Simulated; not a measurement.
# Carriers in SiGe ([001] superlattice of 3 + 3 atomic layers, cell built by hand)

Wanted: the gap, valleys, effective masses and constant-relaxation-time transport of SiGe ([001] superlattice of 3 + 3 atomic layers, cell built by hand).

Method: DFT r2SCAN, scalar-relativistic, plane waves, PAW; PAW set soft_1.

The structure was built from a prototype and need not be the compound's stable phase.

## 1. Set-up

Symmetry: I-4m2, No. 119, tetragonal system. The conventional cell has a = 3.920 Å, b = 3.920 Å, c = 16.620 Å, α = 90.00°, β = 90.00°, γ = 90.00°. Si has 2 Si at 2.40 Å and 2 Ge at 2.40 Å nearest. Nearest to Si lie 4 Si at 2.40 Å. Nearest to Ge lie 2 Ge at 2.40 Å and 2 Si at 2.40 Å. Ge has 4 Ge at 2.40 Å nearest. Farther neighbours are not listed.

## 2. A first look on a coarse mesh

A cheap first run: it tells metal from semiconductor and sets the mesh and the occupations of what follows.

input.yaml

```yaml
crystal:
  lattice:
    - [-1.96, 1.96, 8.31]
    - [1.96, -1.96, 8.31]
    - [1.96, 1.96, -8.31]
  atoms:
    - { symbol: Si, position: [0.666667, 0.666667, 0.0] }
    - { symbol: Si, position: [0.25, 0.75, 0.5] }
    - { symbol: Si, position: [0.333333, 0.333333, 0.0] }
    - { symbol: Ge, position: [0.916667, 0.416667, 0.5] }
    - { symbol: Ge, position: [0.0, 0.0, 0.0] }
    - { symbol: Ge, position: [0.583333, 0.083333, 0.5] }
kpoints:
  mp_grid: { grid: [6, 6, 6] }
hamiltonian:
  xc: r2scan
  pseudopotentials: { kind: paw, paw: { folder: soft_1 } }
scf:
  occupations: { method: gaussian, width: 0.1 }
output:
  forces: true
  stress: true
  eigenvalues: true
```

Command:

```
> dft run input.yaml --threads 4 --pin off --max-ram 10240MiB --backend cpu --events-out ev --progress --plain --runs-dir out
```

Numbers of over 12 decimals in the logs are rounded to 6 here.

Log:

```text
basis.fft_grid_basis auto: the FFT boxes are laid along the combinations [[1, 0, 1], [0, 1, 1], [0, 0, 1]] of the cell's own vectors, 3.920, 3.920 and 8.760 Å long. The dense box has 30×30×64 points. Along the cell's own vectors, as sized, it would have 64×64×64, 4.55 times as many. Of the 8 symmetry operations that the crystal satisfies within crystal.symmetry.tolerance (time reversal apart; of a slab, those that ke [...]
Engine: dft, x86_64-unknown-linux-gnu
Pseudopotentials: kind: paw
Pseudopotential: Si, paw, valence charge 4, recommended cutoff 500 eV (meta_gga), soft_1/Si.paw
Pseudopotential: Ge, paw, valence charge 14, recommended cutoff 500 eV (meta_gga), soft_1/Ge.paw
Functional definition: r2SCAN
  parameter k0 = 0.174
  parameter k1 = 0.065
  parameter a1 = 4.9479
  exchange = r2scan_x(k0 = k0, k1 = k1, a1 = a1)
  correlation = r2scan_c
Crystal: 6 atoms, lattice volume = 127.695 Å³
Basis set: ecut = 500 eV, 3223 PW (Γ), FFT grids on a1+a3, a2+a3, a3, exchange–correlation on 120×120×256 points (64 copies of the dense FFT grid, shifted against one another)
Bands: 33, of which v1, the nominal top of the filled ones, is band 27 counted from 1 (26 counted from 0)
Symmetry: 8 space group operations
Space group: I-4m2 (ITA 119), of the structure as read, at distance tolerance 5.0e-5 Å
k-points: 30 of 216 (time reversal used)
Non-local potential: Si, projectors of the file, l = 0: 2, l = 1: 2, l = 2: 1
Non-local potential: Ge, projectors of the file, l = 0: 2, l = 1: 2, l = 2: 3, l = 3: 1
PAW form: soft (Blöchl's): semilocal exchange-correlation on the pseudo side does not see the compensation charge
PAW frozen core: Si, regenerated for the run's functional (the file was generated under x = pbe(κ = 0.804, μ = 0.219515), c = pbe(β = 0.066725))
PAW frozen core: Ge, regenerated for the run's functional (the file was generated under x = pbe(κ = 0.804, μ = 0.219515), c = pbe(β = 0.066725))
PAW one-centre angular grid: Si, 302 points (default); XC on 160 Gauss nodes
PAW one-centre angular grid: Ge, 590 points (default); XC on 160 Gauss nodes
Initial density: superposition of atomic densities (chi_scale 0.1, normalization cell, long waves kept (reshape's long-wave potential 0.13 eV rms))
Initial wavefunctions: pseudopotential atomic-orbital guess
Functional: x = r2scan, c = r2scan; τ floored in thin density (d = 2e-4 eV/Å³)
SCF iter   1: F=—  HF=-14825.687417 eV  |F-HF|=—  |Δ(HF+E_count)|=         —  Δρ=4.23e-2  dr2=2.07e0  dr2_τ=2.61e-2  ethr=3.10e-3  ⟨swp⟩=7.4  Hψ=4637  notcnv=0
preconditioner: auto → Resta (q_TF=auto, 2.364 Å⁻¹)  ε∞=4.4  [insulator: Δε(μ)=0.774 eV  Ē_g=8.696 eV  σ=0.100 eV  W_gap=1.00  n_scr=26 (ndim 8)  ℏωp=16.1 eV  f_vac=0.000  D(μ)=0.00/eV (n_scr^D=0)  ε∞_Penn≈4.4]
SCF iter   2: F=—  HF=-14825.722896 eV  |F-HF|=—  |Δ(HF+E_count)|=   3.55e-2  Δρ=2.60e-2  dr2=7.56e-1  dr2_τ=2.19e-3  ethr=3.10e-3  ⟨swp⟩=2.6  Hψ=1385  notcnv=0  defer=46
SCF iter   3: F=—  HF=-14825.804143 eV  |F-HF|=—  |Δ(HF+E_count)|=   8.12e-2  Δρ=3.09e-3  dr2=2.01e-2  dr2_τ=2.44e-4  ethr=1.40e-3  ⟨swp⟩=3.2  Hψ=1258  notcnv=0  defer=16
automatic band count: iteration 3 solves 32 bands in place of 33: the levels show a gap, and the empty bands left out lie too high to hold charge; the band table lists the bands solved (type scf.n_extra_bands for more)
SCF iter   4: F=—  HF=-14825.805409 eV  |F-HF|=—  |Δ(HF+E_count)|=   1.27e-3  Δρ=1.47e-3  dr2=2.68e-3  dr2_τ=2.82e-5  ethr=3.73e-5  ⟨swp⟩=2.0  Hψ=1810  notcnv=0  defer=16
SCF iter   5: F=—  HF=-14825.804119 eV  |F-HF|=—  |Δ(HF+E_count)|=   1.29e-3  Δρ=7.37e-4  dr2=6.43e-4  dr2_τ=6.81e-6  ethr=4.96e-6  ⟨swp⟩=2.0  Hψ=1753  notcnv=0  defer=16
SCF iter   6: F=—  HF=-14825.804436 eV  |F-HF|=—  |Δ(HF+E_count)|=   3.16e-4  Δρ=1.44e-4  dr2=3.15e-5  dr2_τ=2.93e-7  ethr=1.19e-6  ⟨swp⟩=2.0  Hψ=1303  notcnv=0  defer=16
SCF iter   7: F=—  HF=-14825.804443 eV  |F-HF|=—  |Δ(HF+E_count)|=   7.53e-6  Δρ=2.42e-5  dr2=6.18e-7  dr2_τ=7.54e-9  ethr=5.84e-8  ⟨swp⟩=2.0  Hψ=1766  notcnv=0  defer=16
SCF iter   8: F=—  HF=-14825.804443 eV  |F-HF|=—  |Δ(HF+E_count)|=   9.92e-8  Δρ=1.04e-5  dr2=9.23e-8  dr2_τ=1.33e-9  ethr=1.85e-10  ⟨swp⟩=10.2  Hψ=4913  notcnv=0
SCF iter   9: F=-14825.804443 eV  HF=-14825.804443 eV  |F-HF|=6.50e-9  |Δ(HF+E_count)|=   4.44e-8  Δρ=2.81e-6  dr2=7.92e-9  dr2_τ=8.09e-11  ethr=1.71e-10  ⟨swp⟩=4.0  Hψ=3339  notcnv=0
SCF 1 converged in 9 iterations: F = -14825.804443 eV  dr2 = 7.92e-9
  greatest PAW one-centre occupation: 0.998 electrons in one spin orbital (limit 2), on the Ge atom at site 4 (counted from 0), in its partial waves of l = 2
SCF converged after 9 iterations
Free energy (F): -14825.804443 eV
Harris-Foulkes:  -14825.804443 eV  (|F-HF|=6.50e-9)
Internal energy: -14825.804443 eV  (E = F + TS)
E sigma→0 (E₀):  -14825.804443 eV
Fermi energy:    7.731941 eV
--- Per-component energies (eV) ---
  E_band       = -489.075448
  E_kinetic    = 399.773372
  E_local      = -8823.144541  (includes V_loc(G=0)·N_el)
  E_nonlocal   = 721.950561
  E_hartree    = 4234.343690
  E_xc         = -355.765315
  E_vxc        = -357.411342  (∫ρ·V_xc dr)
  E_paw        = -7635.012890  (= ΣΔE_a)
  E_vpaw       = -915.530286  (= ΣTr[D̂ρ^β])
  E_aug_tail   = 0.000030  (compensation charges beyond the density's cutoff)
  E_vtau       = 16.602001  (kinetic-family band-sum trace: ∫τ·v_τ [+ j·A + Jᵃ·Aᵃ] dr)
  E_ewald      = -3364.462770
  E_core_change = -3.486581  (= ΣΔE_core)
  E_smearing   = -0.000000  (= −TS)
  E_closure    = -0.000000  (closes the sum)
  Σ components = -14825.804443   (vs F -14825.804443, Δ=0.00e0)
--- Forces (eV/Å), atoms counted from 1 ---
  atom   1  Si    -0.00000000    -0.00000000     0.45321006
  atom   2  Si     0.00000000     0.00000000     0.00000000
  atom   3  Si    -0.00000000    -0.00000000    -0.45321006
  atom   4  Ge     0.00000000    -0.00000000    -0.52206864
  atom   5  Ge    -0.00000000    -0.00000000    -0.00000000
  atom   6  Ge     0.00000000    -0.00000000     0.52206864
  max |Σ_I F_I| component: 9.76e-19 eV/Å
--- Stress (GPa, compression-positive) ---
        0.496905       0.000000       0.000000
        0.000000       0.496905      -0.000000
        0.000000       0.000000       0.295985
  P = ⅓ Tr σ = 0.4299 GPa (4.299 kbar)
--- Band table (eV; the first three rows and the last of 30) ---
  k-point 0: bands = [... 23 lower, 4.7031, 7.3489, 7.3506, 7.3506, 8.2151, 8.2184, 9.2855, 9.6649, ... 1 higher]
  k-point 1: bands = [... 23 lower, 4.8513, 4.9403, 6.0328, 6.0348, 9.1728, 10.3617, 10.3885, 11.0111, ... 1 higher]
  k-point 2: bands = [... 23 lower, 4.6823, 4.6835, 4.9990, 4.9996, 8.2394, 9.0535, 9.1246, 9.7027, ... 1 higher]
  k-point 29: bands = [... 23 lower, 5.9400, 5.9400, 6.1179, 6.1179, 8.2326, 8.3256, 9.0251, 9.3967, ... 1 higher]
```

The job ended after 19 s (4 threads of Intel Xeon at 2.50GHz (Skylake/Cascade Lake), shared host; peak memory 0.64 GiB).

Reading the cycles: dr2 is the Hartree energy of the density residual (eV), the measure of convergence; HF is the Harris–Foulkes estimate of the energy, which meets the free energy F at convergence.

Numbers from this step:

| Item | Value |
| --- | --- |
| free energy | -14825.8044 eV |
| pressure | 0.4299 GPa |
| energy per atom | -2470.9674 eV |
| volume per atom | 21.28 Å³/atom |
| VBM k | 0, 0, 0 |
| CBM k | 0.1667, 0.1667, -0.1667 |
| gap on the ground-state mesh | 0.7614 eV |
| direct gap on the ground-state mesh | 0.8646 eV |

Force by atom:

| atom | x (eV/Å) | y (eV/Å) | z (eV/Å) | size |
| --- | --- | --- | --- | --- |
| Si1 | 0.000 | 0.000 | 0.453 | 0.453 |
| Si2 | 0.000 | 0.000 | 0.000 | 0.000 |
| Si3 | 0.000 | 0.000 | -0.453 | 0.453 |
| Ge4 | 0.000 | 0.000 | -0.522 | 0.522 |
| Ge5 | 0.000 | 0.000 | 0.000 | 0.000 |
| Ge6 | 0.000 | 0.000 | 0.522 | 0.522 |

The cell starts near rest (0.4 GPa), and the mesh shows a gap of 0.76 eV.

## 3. Relaxing the structure

Gaps and masses hang on the geometry, which is therefore relaxed at this level first.

input.yaml, the sections that differ from step 2:

```yaml
kpoints:
  mp_grid: { grid: [8, 8, 8] }
scf:
  occupations: { method: gaussian, width: 0.02 }
output:
  forces: true
  stress: true
  eigenvalues: true
  write_density: true
  write_potential: true
  elf: true
  volumetric_format: npy
relax:
  adjacent_minimum: "off"
  f_tol: 0.005
  max_steps: 80
  cell: { stress_tol: 0.05 }
# crystal, hamiltonian: as in step 2
```

Log:

```text
[...]
Crystal: 6 atoms, lattice volume = 127.695 Å³
Basis set: ecut = 500 eV, 3223 PW (Γ), FFT grids on a1−a2, a2, a1+a3, exchange–correlation on 180×256×120 points (64 copies of the dense FFT grid, shifted against one another)
Bands: 33, of which v1, the nominal top of the filled ones, is band 27 counted from 1 (26 counted from 0)
Symmetry: 8 space group operations
[...]
k-points: 59 of 512 (time reversal used)
[...]
SCF iter   1: F=—  HF=-14825.710101 eV  |F-HF|=—  |Δ(HF+E_count)|=         —  Δρ=4.22e-2  dr2=2.06e0  dr2_τ=2.59e-2  ethr=3.10e-3  ⟨swp⟩=8.1  Hψ=9337  notcnv=0
[...]
SCF iter   9: F=-14825.826846 eV  HF=-14825.826846 eV  |F-HF|=5.67e-9  |Δ(HF+E_count)|=   3.59e-8  Δρ=2.73e-6  dr2=7.40e-9  dr2_τ=7.60e-11  ethr=1.63e-10  ⟨swp⟩=8.4  Hψ=13333  notcnv=0
SCF 1 converged in 9 iterations: F = -14825.826846 eV  dr2 = 7.40e-9
[...]
relax step   1: F+E_penalty+E_count = -14825.82684602 eV  Δ(F+E_penalty+E_count) = +0.000e0 eV  max|allowed force component| = 5.221e-1 eV/Å  Δτ_max = 0.0000 Å  P = +0.426 GPa  Ω = 127.695 Å³  (9 SCF iters, dr2 threshold 1.00e-7 eV, accepted)
Crystal: 6 atoms, lattice volume = 128.249 Å³
[...]
iter 1 solved again at ethr=3.18e-5 eV; its pass at ethr=3.10e-3 eV (dr2=1.71e-2 eV) is discarded
[...]
SCF iter   7: F=-14825.873968 eV  HF=-14825.873968 eV  |F-HF|=4.74e-8  |Δ(HF+E_count)|=   4.55e-7  Δρ=9.72e-6  dr2=1.01e-7  dr2_τ=5.70e-10  ethr=1.11e-9  ⟨swp⟩=11.4  Hψ=15532  notcnv=0
SCF 2 converged in 7 iterations: F = -14825.873968 eV  dr2 = 1.01e-7
relax step   2: F+E_penalty+E_count = -14825.87396791 eV  Δ(F+E_penalty+E_count) = -4.712e-2 eV  max|allowed force component| = 1.401e-1 eV/Å  Δτ_max = 0.0683 Å  P = +0.009 GPa  Ω = 128.249 Å³  energy of the carried Pulay correction = -7.536e-5 eV  (7 SCF iters, dr2 threshold 6.00e-7 eV, accepted)
Crystal: 6 atoms, lattice volume = 128.232 Å³
[...]
SCF iter   5: F=-14825.878011 eV  HF=-14825.878011 eV  |F-HF|=4.47e-8  |Δ(HF+E_count)|=   7.22e-8  Δρ=1.52e-5  dr2=2.92e-7  dr2_τ=2.47e-9  ethr=1.11e-9  ⟨swp⟩=11.1  Hψ=16526  notcnv=0
SCF 3 converged in 5 iterations: F = -14825.878011 eV  dr2 = 2.92e-7
relax step   3: F+E_penalty+E_count = -14825.87801079 eV  Δ(F+E_penalty+E_count) = -4.043e-3 eV  max|allowed force component| = 2.368e-3 eV/Å  Δτ_max = 0.0146 Å  P = +0.003 GPa  Ω = 128.232 Å³  energy of the carried Pulay correction = -7.294e-5 eV  (5 SCF iters, dr2 threshold 6.00e-7 eV, accepted)
[...]
SCF iter   1: F=—  HF=-14825.878079 eV  |F-HF|=—  |Δ(HF+E_count)|=         —  Δρ=1.53e-5  dr2=2.95e-7  dr2_τ=3.85e-9  ethr=5.38e-7  ⟨swp⟩=3.0  Hψ=14151  notcnv=0
eigensolver tolerance schedule: the retry pair's looser diagonalisation over-reported the residual by 983.10 of it (diagonalisation noise at 0.21 of the residual, at the tolerance the schedule requests for it); recorded, not acted on — ethr = c·dr2/N_el stays at c = 1.0e-1
[...]
SCF iter   2: F=—  HF=-14825.878086 eV  |F-HF|=—  |Δ(HF+E_count)|=   7.04e-6  Δρ=8.96e-6  dr2=1.13e-7  dr2_τ=7.40e-10  ethr=5.46e-10  ⟨swp⟩=2.8  Hψ=3707  notcnv=0
[...]
SCF iter   6: F=-14825.878086 eV  HF=-14825.878086 eV  |F-HF|=3.64e-12  |Δ(HF+E_count)|=  1.46e-11  Δρ=7.94e-8  dr2=8.04e-12  dr2_τ=1.50e-13  ethr=1.00e-12  ⟨swp⟩=6.6  Hψ=9535  notcnv=0
SCF 4 converged in 6 iterations: F = -14825.878086 eV  dr2 = 8.04e-12
relax step   4: F+E_penalty+E_count = -14825.87808615 eV  Δ(F+E_penalty+E_count) = -7.536e-5 eV  max|allowed force component| = 2.436e-3 eV/Å  Δτ_max = 0.0000 Å  P = +0.003 GPa  Ω = 128.232 Å³  stress off target by 3.97e-2 GPa  SCF on the basis re-selected at this cell (its energy is not comparable with the rows above)  (6 SCF iters)
basis re-selected at this cell: Δ(F+E_penalty+E_count) = -7.536e-5 eV, ΔP = +0.000 GPa vs the last step (what re-selecting the basis moved, of the pressure what is left beyond the Pulay correction that the steps carried, after the strain that the cell walked since its last selection, with what the two solves' SCF thresholds leave and, on support functions, any second-order correction that the steps lacked; it is no m [...]
SCF converged after 6 iterations
Free energy (F): -14825.878086 eV
[...]
Internal energy: -14825.878086 eV  (E = F + TS)
E sigma→0 (E₀):  -14825.878086 eV
Fermi energy:    7.651026 eV
[...]
--- Forces (eV/Å), atoms counted from 1 ---
  atom   1  Si    -0.00000000    -0.00000000    -0.00113676
  atom   2  Si     0.00000000     0.00000000    -0.00000000
  atom   3  Si    -0.00000000     0.00000000     0.00113676
  atom   4  Ge     0.00000000     0.00000000     0.00243649
  atom   5  Ge    -0.00000000    -0.00000000     0.00000000
  atom   6  Ge     0.00000000     0.00000000    -0.00243649
  max |Σ_I F_I| component: 2.08e-17 eV/Å
--- Stress (GPa, compression-positive) ---
       -0.015093       0.000000      -0.000000
        0.000000      -0.015093       0.000000
       -0.000000       0.000000       0.039671
  P = ⅓ Tr σ = 0.0032 GPa (0.032 kbar)
--- Band table (eV; the first three rows and the last of 59) ---
  k-point 0: bands = [... 23 lower, 4.7883, 7.2550, 7.3114, 7.3114, 8.0768, 8.1028, 9.2676, 9.6623, ... 2 higher]
  k-point 1: bands = [... 23 lower, 4.7409, 5.6100, 6.3996, 6.4258, 9.3489, 9.3830, 9.5107, 10.5519, ... 2 higher]
  k-point 2: bands = [... 23 lower, 5.0212, 5.0566, 5.2237, 5.2369, 8.5580, 9.7367, 9.9932, 10.8641, ... 2 higher]
  k-point 58: bands = [... 23 lower, 5.8428, 5.8428, 6.1408, 6.1408, 8.1117, 8.1618, 8.9892, 9.4802, ... 2 higher]
--- Relaxed structure (3 steps of the walk, 3 accepted, 1 SCFs on fresh bases) ---
  F+E_penalty+E_count = -14825.87808615 eV   max|allowed force component| = 2.436e-3 eV/Å   (the final SCF, on the basis selected at the relaxed cell)
  cell:  # Å, volume = 128.2316 Å³
    - [-1.962830, 1.962830, 8.320882]
    - [1.962830, -1.962830, 8.320882]
    - [1.962830, 1.962830, -8.320882]
  atoms:
    - { symbol: Si, position: [0.669712, 0.669712, 0] }
    - { symbol: Si, position: [0.25, 0.75, 0.5] }
    - { symbol: Si, position: [0.330288, 0.330288, 0] }
    - { symbol: Ge, position: [0.913434, 0.413434, 0.500000] }
    - { symbol: Ge, position: [-1.565634906116252e-19, -1.5656349061162416e-19, 0] }
    - { symbol: Ge, position: [0.586566, 0.086566, 0.5] }
```

It took 2.4 min on 4 threads; peak memory 0.9 GiB.

Relaxation path:

| step | energy less that of the first step (eV) | largest force component (eV/Å) | pressure (GPa) | volume (Å³) |
| --- | --- | --- | --- | --- |
| 1 | 0.0000 | 0.5221 | 0.43 | 127.69 |
| 2 | -0.0471 | 0.1401 | 0.01 | 128.25 |
| 3 | -0.0512 | 0.0024 | 0.00 | 128.23 |
| 4* | -0.0512 | 0.0024 | 0.00 | 128.23 |

Relaxation steps marked * repeat the geometry before them on a plane-wave basis chosen anew for their cell, so energy and pressure can jump there.

The run keeps the 8 symmetry operations that it works with, so distortions that break them were not tested.

```
conventional cell, symmetrised  before   after  change
                         a (Å)   3.920   3.926  +0.1 %
                         b (Å)   3.920   3.926  +0.1 %
                         c (Å)  16.620  16.642  +0.1 %
              volume (Å³/atom)   21.28   21.37  +0.4 %
```

The atoms that moved most (Å, as changes of fractional coordinates times the final cell):

```
atom     dx     dy      dz  length
 Ge6  0.000  0.000   0.054   0.054
 Ge4  0.000  0.000  -0.054   0.054
 Si1  0.000  0.000   0.051   0.051
 Si3  0.000  0.000  -0.051   0.051
```

Final coordinates:

```xyz
6
Lattice="-1.9628 1.9628 8.3209 1.9628 -1.9628 8.3209 1.9628 1.9628 -8.3209" Properties=species:S:1:pos:R:3 pbc="T T T"
Si    0.0000    0.0000   11.1452
Si    1.9628    0.0000    4.1604
Si    0.0000    0.0000    5.4966
Ge    0.0000    1.9628    6.8803
Ge    0.0000    0.0000    0.0000
Ge    0.0000    1.9628    1.4406
```

This step gave:

* free energy: -14825.8781 eV
* pressure: 0.003162 GPa
* energy per atom: -2470.9797 eV
* volume per atom: 21.37 Å³/atom
* CBM k: 0.25, 0.25, -0.25
* gap on the ground-state mesh: 0.6792 eV
* direct gap on the ground-state mesh: 0.7654 eV

Valence density in the ac plane of the conventional cell at fractional y = 0.000, with atoms of Si and Ge within 0.2 Å of it. It is the smooth field of the valence electrons, not physical close to the nuclei.

Ten steps, logarithmic in the rise over the least value, from '_' (0 e/Å³) to '@' (26 e/Å³), each cell a mean:
```
%%**--::::..::::::..::::==##
......::::++%%@@##==::......
______..::++%%@@##--....____
__________..........________
____________________________
____________________________
......__________________....
__........________..........
....::::::::::::::::::::::..
......::::**@@@@%%==::......
______..::==##%%**--..______
__________........__________
____________________________
____________________________
......__________________....
..........__________........
....::::::..........::::::..
......::::........::::......
______................______
__________........__________
____________________________
____________________________
::....________________....::
@@##==::..__________..::++%%
```
Columns run along a (3.9 Å), rows up along c (16.6 Å), edges of the conventional cell, whose origin can differ from the input's. Atoms in or near the plane, at fractional coordinates: Si at (0.00, 0.67), Si at (0.50, 0.25), Si at (0.00, 0.33), Ge at (0.50, 0.91), Ge at (0.00, 0.00), Ge at (0.50, 0.59).

ELF in the ac plane of the conventional cell at fractional y = 0.000, with atoms of Si and Ge within 0.2 Å of it. It is the smooth field of the valence electrons, not physical close to the nuclei.

Ten even steps from '0' (0.02) to '9' (0.91), each cell a mean:
```
23477654577642
45775322246765
12344322234432
00023444442100
00000111110000
32100000000122
65532100012456
44566433356644
56898644579985
67875323246776
12344322344431
00013444432100
00000011100000
22100000000012
65431000012456
44566432356544
46899976899975
67998644579987
22455444445532
00013556542100
00000111100000
22100000000112
44432000012344
32344422345432
```
Columns run along a (3.9 Å), rows up along c (16.6 Å), edges of the conventional cell, whose origin can differ from the input's. Atoms in or near the plane, at fractional coordinates: Si at (0.00, 0.67), Si at (0.50, 0.25), Si at (0.00, 0.33), Ge at (0.50, 0.91), Ge at (0.00, 0.00), Ge at (0.50, 0.59).

Electrostatic potential energy in the ac plane of the conventional cell at fractional y = 0.000, with atoms of Si and Ge within 0.2 Å of it. With pseudopotentials it is smooth inside the atoms' cores, unlike the true potential.

Ten even steps from '0' (-25 eV) to '9' (11 eV), each cell a mean:
```
33367766677533
77874333335887
99974333336899
99998776789999
99999999999999
99999999999999
45789999999865
40058999997302
11367655567511
78874333335888
99985333336899
99999887889999
99999999999999
99999999999999
66889999999876
20168999997401
20267755677411
67873013016877
99984111026899
99999877789999
99999999999999
99999999999999
56789999999876
33258999997423
```
Columns run along a (3.9 Å; values clipped at the 3rd and 97th percentile), rows up along c (16.6 Å), edges of the conventional cell, whose origin can differ from the input's. Atoms in or near the plane, at fractional coordinates: Si at (0.00, 0.67), Si at (0.50, 0.25), Si at (0.00, 0.33), Ge at (0.50, 0.91), Ge at (0.00, 0.00), Ge at (0.50, 0.59).

(Part 1 of 3 ends here.)

[Launcher and loader lines and one remark on files are left out of these logs.]

[Logs are printed without paths, hosts, clocks, repeated set-up lines and the standing remarks that a program may print on its own settings, such as how far it seeks lower states.]

[Hosts, paths, dates, database ids (printed as entryN), source tags and the programs' standing remarks are cut or masked in the printed files.]
